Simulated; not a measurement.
## From response functions to U, by hand: EuS in the rock-salt structure

What arithmetic lies between the response of the shell of EuS in the rock-salt structure and its U?

Calculated with an electronic-structure code; PBEsol, U by linear response; plane waves, U on orthogonalised atomic orbitals unless named otherwise, collinear spin, no spin–orbit coupling.

## (1) Starting point

It takes space group Fm-3m (No. 225, cubic). Conventional cell: a = 5.808 Å, b = 5.808 Å, c = 5.808 Å, α = 90.00°, β = 90.00°, γ = 90.00°. Nearest to Eu lie 6 S at 2.90 Å. S has 6 Eu at 2.90 Å nearest. rocksalt prototype, lattice guessed from radii. Farther neighbours and most contacts between anions are not listed.

Coordinates:

```cif
data_structure
_symmetry_space_group_name_H-M 'P 1'
_symmetry_Int_Tables_number 1
_cell_length_a 4.1070
_cell_length_b 4.1070
_cell_length_c 4.1070
_cell_angle_alpha 60.000
_cell_angle_beta 60.000
_cell_angle_gamma 60.000
_cell_volume 48.99
loop_
_atom_site_label
_atom_site_type_symbol
_atom_site_fract_x
_atom_site_fract_y
_atom_site_fract_z
_atom_site_occupancy
Eu1 Eu 0.00000 0.00000 0.00000 1
S2 S 0.50000 0.50000 0.50000 1
```

This cell was built for the study (rocksalt prototype, lattice guessed from radii), not taken from an experiment; the compound need not form in this structure.

The parent cell was relaxed beforehand under LDA with U = 6 eV on Eu f, ortho-atomic projectors, from parallel moments.

## (2) The response run

input.yaml reads:

```yaml
crystal:
  lattice:
    - [0.0, 2.904100442, 2.904100442]
    - [2.904100442, 0.0, 2.904100442]
    - [2.904100442, 2.904100442, 0.0]
  atoms:
    - { symbol: Eu, position: [0.0, 0.0, 0.0], spin: 7.5 }
    - { symbol: S, position: [0.5, 0.5, 0.5] }
magnetization:
  spin_polarized: true
kpoints:
  mp_grid: { grid: [6, 6, 6] }
hamiltonian:
  xc: pbesol
  hubbard:
    sites: [{ species: Eu, l: f, u_eff: linear-response }]
    projectors: ortho-atomic
    lr: { qmesh: [2, 2, 2] }
scf:
  occupations: { method: fermi_dirac, width: 0.05 }
output:
  eigenvalues: true
```

Started as:

```console
> dft run input.yaml --threads 4 --pin off --max-ram 8192MiB --backend cpu --events-out ev --progress --plain --runs-dir out
```

Numbers of over 12 decimals in the logs are rounded to 6 here.

The program printed:

```text
Engine: dft, aarch64-unknown-linux-gnu
Pseudopotentials: kind: paw
Pseudopotential: Eu, paw, valence charge 17, recommended cutoff 420 eV (normal), Eu.paw
Pseudopotential: S, paw, valence charge 6, recommended cutoff 420 eV (normal), S.paw
Functional definition: PBEsol
  exchange = pbesol_x
  correlation = pbesol_c
[...]
k-point 0 ↑: bands = [... 8 lower, 8.0888, 8.3266, 8.3266, 8.3266, 9.7574, 9.7574, 9.7574, 12.2890, ... 4 higher]
  k-point 1 ↑: bands = [... 8 lower, 8.1124, 8.2790, 8.2790, 8.3281, 8.9869, 9.1932, 9.1932, 12.4679, ... 4 higher]
  k-point 2 ↑: bands = [... 8 lower, 8.1503, 8.1958, 8.1958, 8.3312, 8.4351, 8.5116, 8.5116, 13.1637, ... 4 higher]
  k-point 15 ↓: bands = [... 8 lower, 12.1731, 15.1312, 15.6935, 16.7365, 17.7499, 18.0377, 19.6295, 20.2072, ... 4 higher]
Occupation matrices written to <dir>
[key lines of the parts left out:]
SCF converged after 12 iterations
Magnetization: 7.0000 μB (15.0000 up, 8.0000 down)
Free energy (F): -9553.314136 eV
Fermi energy:    9.968517 eV
```

The job ended after 8.2 s (4 threads of Arm Neoverse V2, shared host; peak memory 0.47 GiB; 29 s of CPU time).

The cell holds one Eu shell, so at each wavevector the bare response χ₀ and the screened one χ are single numbers (electrons per eV of shift):

| q (fractions) | weight | χ₀ | χ |
| --- | --- | --- | --- |
| 0 0 0 | 0.125 | -0.28 | -0.1003 |
| 0 0 -0.5 | 0.5 | -0.8427 | -0.1119 |
| 0 -0.5 -0.5 | 0.375 | -0.918 | -0.1088 |

## (3) U from the wavevectors

In the supercell that the mesh stands for, the matrices χ₀ and χ are diagonal in q. The on-site element of χ₀⁻¹ − χ⁻¹ is then the weighted mean of 1/χ₀(q) − 1/χ(q):

| q | 1/χ₀ | 1/χ | difference (eV) | × weight |
| --- | --- | --- | --- | --- |
| 0 0 0 | -3.571 | -9.970 | 6.399 | 0.800 |
| 0 0 -0.5 | -1.187 | -8.937 | 7.750 | 3.875 |
| 0 -0.5 -0.5 | -1.089 | -9.191 | 8.102 | 3.038 |

The sum is U = 7.71 eV.

## (4) Outcome

```json
{
 "U by hand": "7.71 eV",
 "the program's plain matrix element": "7.71 eV",
 "the U that it reports": "7.85 eV"
}
```

What this shows: The hand sum gives 7.71 eV against the program's plain element of 7.71 eV; it reports 7.85 eV, after a correction for the finite mesh. The point q = 0 alone, where all images are shifted together, would give 6.40 eV. Inverting the averaged responses instead, 1/⟨χ₀⟩ − 1/⟨χ⟩ = 7.90 eV, leaves out how a shift on one site moves its neighbours. U belongs to the state on which the response was measured and to the projectors (ortho-atomic); the state printed in the log is the closing SCF at the computed U. The cell was built from a prototype and relaxed; a distortion that needs a larger cell, or another structure that the compound may prefer, is not captured.

1 further run of the session is left out of this account and of its counts and ranges: runs hit by known faults of a program or its files, repeats, responses too ill-conditioned to give a U, cells squeezed past sense, harmless faults, or fits whose shells could not be counted again from the structure.

[Logs and program files are shortened in this print: banners, set-up blocks, solver, clock and traceback lines can be left out without a mark of their own.]

[Logs are printed without paths, hosts, clocks, repeated set-up lines and the standing remarks that a program may print on its own settings, such as how far it seeks lower states.]

[Hosts, paths, dates, database ids (printed as entryN), source tags and the programs' standing remarks are cut or masked in the printed files.]

[Where a cell is said to come from a database of computed structures, the database is the Materials Project.]
